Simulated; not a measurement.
# SnTe2 monolayer (2H): optical mode 6 A2'' against strain, fitted and tested on a withheld row

System: SnTe2 monolayer (2H), 1 Sn and 2 Te in the cell. From the study “SnTe2 monolayer (2H) under uniaxial strain along the armchair direction, normal to a, with the width clamped”.

Method: DFT PBE, scalar-relativistic, plane waves, PAW; PAW set soft_1. Settings shared by all rows: cutoff 420 eV. The width is clamped, so the contraction across the strain that a free sheet shows is left out. These are harmonic frequencies at zero temperature: anharmonic shifts, linewidths and thermal expansion are left out. Spin-orbit coupling is left out, which can matter for the heavy elements here. The starting cell was built on a prototype and not taken from a measurement. Only the zone centre was solved, so an instability at another wavevector cannot show here.

Optical modes are counted from below at rest and tracked from member to member by their patterns, and modes that stay within 0.3 cm⁻¹ of each other stand once; the cell is clamped and the atoms are relaxed; all runs use 12×12×1 k points and Methfessel-Paxton smearing of 0.2 eV.

Computed values, one withheld:

| strain (%) | optical mode 6 A2'' (cm⁻¹) |
| --- | --- |
| -3 | 111.65 |
| -2 | 110.30 |
| -1 | 108.27 |
| 0 | 105.41 |
| 1 | 101.92 |
| 2 | 98.34 |
| 3 | ? |
| 4 | 94.06 |
| 5 | 93.02 |

**Question.** What optical mode 6 A2'' should the row at strain = 3 % hold? Fit a suitable law to the other rows.

**Law.** A mode that keeps its pattern shifts smoothly with strain, linearly at first; a cubic holds the slope and its change. In symbols, ω = c0 + c1 x + c2 x² + c3 x³, x in %, with optical mode 6 A2'' in cm⁻¹.

**Fit.** Least squares on 8 rows gives c0 = 105.225, c1 = -3.2268, c2 = -0.16966 and c3 = 0.066131.

| strain (%) | computed | fit | computed − fit |
| --- | --- | --- | --- |
| -3 | 111.65 | 111.593 | 0.057 |
| -2 | 110.30 | 110.471 | -0.171 |
| -1 | 108.27 | 108.216 | 0.054 |
| 0 | 105.41 | 105.225 | 0.185 |
| 1 | 101.92 | 101.895 | 0.025 |
| 2 | 98.34 | 98.622 | -0.282 |
| 4 | 94.06 | 93.836 | 0.224 |
| 5 | 93.02 | 93.116 | -0.096 |

At zero strain the mode shifts by -3.23 cm⁻¹, or -3.07 %, for each percent of strain.

**Prediction.** At strain = 3 % the law predicts 95.803 cm⁻¹. The computed value is 95.57 cm⁻¹, 0.233 below the prediction (0.2 % of it). The row lies between fitted rows, so this is an interpolation. The miss is 1.4 times the rms residual of the fit, 0.162.

Measured cost of this study's runs, whether or not they are used above (PBE, SnTe2, 3 atoms, cutoff 420 eV), all on 4 threads of Arm Neoverse V1, shared host:

| run | k-mesh | runs | wall time |
| --- | --- | --- | --- |
| cell relaxation | 6×6×1 | 1 | 16 s |
| cell relaxation | 12×12×1 | 2 | 30 to 58 s each |
| DFPT phonons | 12×12×1 | 9 | 1.8 to 2.8 min each |
| relaxation of atoms | 12×12×1 | 8 | 47 to 63 s each |

[Hosts, paths, dates, database ids (printed as entryN), source tags and the programs' standing remarks are cut or masked in the printed files.]
